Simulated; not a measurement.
# Photoemission of a ZnO sheet with a substitutional Cu in every 8 sites, part 3 of 3

Wanted: the XPS lines and the band structure of a ZnO sheet with a substitutional Cu in every 8 sites.

DFT, PBE, plane-wave PAW, default files, scalar-relativistic.

So far, gap on the path (eV): step 2 (the plain sheet) 1.65.

In doubt: the core-hole state may not be the lowest (step 5), which bears on core levels.

**5. Core holes**

XPS shifts tell sites apart. Each chosen atom gets a core hole in a self-consistent pass of its own.

The input, input.yaml:

```yaml
crystal:
  lattice:
    - [6.58, 0.0, 0.0]
    - [-3.29, 5.6984471569, 0.0]
    - [0.0, 0.0, 14.6247117305]
  atoms:
    - { symbol: Cu_h, position: [0.8343612355, 0.1689578944, 0.5752680378], spin: 0.6 }
    - { symbol: O, position: [0.3347347117, 0.6694838909, 0.4642346563] }
    - { symbol: Zn_h, position: [0.1685763856, 0.8358867765, 0.467196846] }
    - { symbol: Zn, position: [0.6618136799, 0.3430212397, 0.4850188165], spin: 0.3 }
    - { symbol: O_h, position: [0.8360255929, 0.6696868315, 0.463079694] }
    - { symbol: O, position: [0.3346250443, 0.1683861615, 0.4640244352] }
    - { symbol: Zn, position: [0.6618679934, 0.822110686, 0.4852273174], spin: 0.3 }
    - { symbol: Zn_h, position: [0.1818837207, 0.3424799976, 0.4856358868], spin: 0.3 }
magnetization:
  spin_polarized: true
kpoints:
  mp_grid: { grid: [12, 12, 1] }
scf:
  occupations: { method: fermi_dirac, width: 0.03 }
  n_extra_bands: 8
hamiltonian:
  xc: pbe
  pseudopotentials: { kind: paw }
output:
  forces: true
  write_potential: true
  volumetric_format: []
  core_levels:
    shells: { Zn_h: "2p", Cu_h: "2p", O_h: "1s" }
    counted_from: fermi_level
efield:
  axis: 3
  dipole_correction: true
```

Run with:

```console
$ dft run input.yaml --threads 4 --pin off --max-ram 14336MiB --backend cpu --events-out ev --progress --plain --runs-dir out
```

It took 19 min on 4 threads of Arm Neoverse V1, shared host; peak memory 3 GiB.

Each level is the free energy with the hole less that without it. The electron goes to the Fermi level, so the difference is a binding energy from E_F. The hole's nearest image is 6.6 Å away.

```csv
atom,region,shell,level (eV),shift (eV),j lines (eV),doubts
Cu1,centre,2p,936.77,-,950.14 / 930.08,"seeded moment not kept, stability check not made"
Zn3,far,2p,1025.42,+0.13,1041.00 / 1017.63,"seeded moment not kept, stability check not made"
O5,next shell,1s,529.11,-,-,"seeded moment not kept, stability check not made"
Zn8,next shell,2p,1025.29,+0.00,1040.86 / 1017.50,"seeded moment not kept, stability check not made"
```

Levels of p, d and f shells are means over their two j lines, weighted by degeneracy; the splitting comes from the atom's own solve. Shifts count from the last listed atom of each element.

The Zn 2p3/2 lines of the listed atoms alone (other atoms of the cell aren't counted), as Gaussians 0.3 eV wide, no depth weighting. Table of intensity by Zn 2p3/2 level; read off at these points:

```csv
Zn 2p3/2 level (eV),intensity (%)
1016.90,0.00102
1017.00,0.0300
1017.10,0.471
1017.20,4.06
1017.30,19.6
1017.40,54.6
1017.50,91.7
1017.57,99.9
1017.60,96.8
1017.70,64.8
1017.80,26.5
1017.90,6.29
1018.00,0.838
1018.10,0.0622
1018.20,0.00247
```

No moment survives the cycle: this start ends non-magnetic.

**6. Maps in the surface zone**

Analysers record intensity over the zone at fixed energy, so the same weights are taken on a square grid of wave vectors.

The input, input.yaml:

```yaml
crystal:
  lattice:
    - [6.58, 0.0, 0.0]
    - [-3.29, 5.6984471569, 0.0]
    - [0.0, 0.0, 14.6247117305]
  atoms:
    - { symbol: Cu, position: [0.8343612355, 0.1689578944, 0.5752680378], spin: 0.6 }
    - { symbol: O, position: [0.3347347117, 0.6694838909, 0.4642346563] }
    - { symbol: Zn, position: [0.1685763856, 0.8358867765, 0.467196846] }
    - { symbol: Zn, position: [0.6618136799, 0.3430212397, 0.4850188165], spin: 0.3 }
    - { symbol: O, position: [0.8360255929, 0.6696868315, 0.463079694] }
    - { symbol: O, position: [0.3346250443, 0.1683861615, 0.4640244352] }
    - { symbol: Zn, position: [0.6618679934, 0.822110686, 0.4852273174], spin: 0.3 }
    - { symbol: Zn, position: [0.1818837207, 0.3424799976, 0.4856358868], spin: 0.3 }
magnetization:
  spin_polarized: true
kpoints:
  mp_grid: { grid: [12, 12, 1] }
scf:
  occupations: { method: fermi_dirac, width: 0.03 }
  n_extra_bands: 12
hamiltonian:
  xc: pbe
  pseudopotentials: { kind: paw }
output:
  forces: true
  write_potential: true
  volumetric_format: []
  eigenstates:
    kpoints:
      - [-0.4315764, 0.4760066, 0.0]
      - [-0.2526294, 0.3865332, 0.0]
      - [-0.0736824, 0.2970596, 0.0]
      - [0.1052648, 0.207586, 0.0]
      - [0.2842118, 0.1181126, 0.0]
      - [0.4631588, 0.028639, 0.0]
      # [... 137 more points ...]
      - [-0.178947, 0.0894736, 0.0]
      - [0.0, 0.0, 0.0]
    e_range: [-3.0, 1.5]
    unfold: { supercell_matrix: [[2, 0, 0], [0, 2, 0], [0, 0, 1]] }
efield:
  axis: 3
  dipole_correction: true
```

Elapsed: 9.9 min, on 4 threads; peak memory 4 GiB; 40 min of CPU time.

A(k, E = +0.00 eV), total over kx and ky. Zero: Fermi level; centre [0, 0, 0]; axes [1, 0, 0], [0, 1, 0].

Values in eV⁻¹, 12 rows by 16 columns, each cell a mean:
```
0.79 3.43 0.24 0.44 0.94 0.29 0.44 0.29 0.29 0.43 0.29 0.96 0.45 0.24 3.49 0.77
1.85 2.52 0.16 0.47 1.18 0.64 0.57 0.05 0.05 0.57 0.63 1.18 0.47 0.16 2.51 1.89
0.77 3.31 0.31 0.40 0.72 0.26 0.51 0.47 0.48 0.52 0.26 0.71 0.39 0.30 3.28 0.79
1.81 0.23 0.05 0.10 0.70 1.57 1.46 1.07 1.08 1.44 1.57 0.71 0.10 0.05 0.23 1.80
0.79 0.34 0.12 0.82 2.32 0.97 1.44 2.12 2.13 1.45 0.98 2.24 0.79 0.12 0.35 0.77
0.65 1.27 0.68 1.32 2.04 1.55 0.87 0.17 0.17 0.90 1.58 2.06 1.30 0.67 1.27 0.65
0.65 1.27 0.67 1.30 2.06 1.58 0.90 0.17 0.17 0.87 1.55 2.04 1.32 0.68 1.27 0.65
0.77 0.35 0.12 0.79 2.24 0.98 1.45 2.13 2.12 1.44 0.97 2.32 0.82 0.12 0.34 0.79
1.80 0.23 0.05 0.10 0.71 1.57 1.44 1.08 1.07 1.46 1.57 0.70 0.10 0.05 0.23 1.81
0.79 3.28 0.30 0.39 0.71 0.26 0.52 0.48 0.47 0.51 0.26 0.72 0.40 0.31 3.31 0.77
1.89 2.51 0.16 0.47 1.18 0.63 0.57 0.05 0.05 0.57 0.64 1.18 0.47 0.16 2.52 1.85
0.77 3.49 0.24 0.45 0.96 0.29 0.43 0.29 0.29 0.44 0.29 0.94 0.44 0.24 3.43 0.79
```
Columns: kx (Å⁻¹) from -1.37 to 1.37; rows upwards: ky (Å⁻¹) from -1.37 to 1.37.

A(k, E = -0.50 eV), total over kx and ky. Zero: Fermi level; centre [0, 0, 0]; axes [1, 0, 0], [0, 1, 0].

Ten even steps from '0' (0.019 eV⁻¹) to '9' (0.190 eV⁻¹):
```
92000311111300029
32210100000101223
32210100000101223
92000310001300029
41000213531200014
10000224942200001
20002942224920002
10013731113631002
00321211111212300
20013631113731001
20002942224920002
10000224942200001
41000213531200014
92000310001300029
32210100000101223
32210100000101223
92000311111300029
```
Columns: kx (Å⁻¹) from -1.37 to 1.37; rows upwards: ky (Å⁻¹) from -1.37 to 1.37.

Levels are drawn here with a half width of 0.05 eV, so heights of A(k,E) don't compare between steps with other widths.

In the map at +0.00 eV the intensity peaks 1.47 Å⁻¹ from the map's centre (the map runs past the first zone), and 26 % of the points pass 30 % of that peak; the grid step of 0.17 Å⁻¹ is coarse against sharp contours.

**7. What came out**

| Item | Value |
| --- | --- |
| work function | 3.18 eV (other face 3.81 eV) |
| Cu 3d centre of the filled part above −10 eV, from the plotted curve, centre | -2.98 eV |
| Zn 3d centre of the filled part above −10 eV, from the plotted curve, centre | -6.88 eV |
| Zn core shifts among the listed atoms, from the last listed one | +0.00 to +0.13 eV |

What this shows: The Fermi level of a ZnO sheet with a substitutional Cu in every 8 sites lies 3.18 eV (other face 3.81 eV) below the vacuum. Core shifts: Zn +0.00 to +0.13 eV. At 21.2 eV the valence spectrum has its highest listed peaks within 10.8 eV at 3.0 eV (O 2p) and 7.2 eV (Zn 3d). At 1486.7 eV the valence spectrum has its highest listed peaks within 13 eV at 2.9 eV (Cu 3d) and 7.0 eV (Zn 3d). The shell named is the one with most of the intensity, cross sections included, not always the one with most states there. In the main run, from 1486.7 eV towards hard X-rays the Zn 4s share grows by 25 points, as its cross section falls more slowly with photon energy than those of the shells it gains on. Semilocal functionals put filled localised shells such as Zn 3d too near the top of the filled states. Small or evenly spaced maxima in the DOS and spectra can be ripples of the k-mesh. At this density the changes form an ordered array, so the bands, the Fermi level and the work function aren't those of a dilute defect.

[Logs are printed without paths, hosts, clocks, repeated set-up lines and the standing remarks that a program may print on its own settings, such as how far it seeks lower states.]

[Hosts, paths, dates, database ids (printed as entryN), source tags and the programs' standing remarks are cut or masked in the printed files.]

[Maps of the electrostatic potential energy from the program leave out the sawtooth potential of an applied field or a dipole correction, so their vacuum need not be flat; work functions include it.]
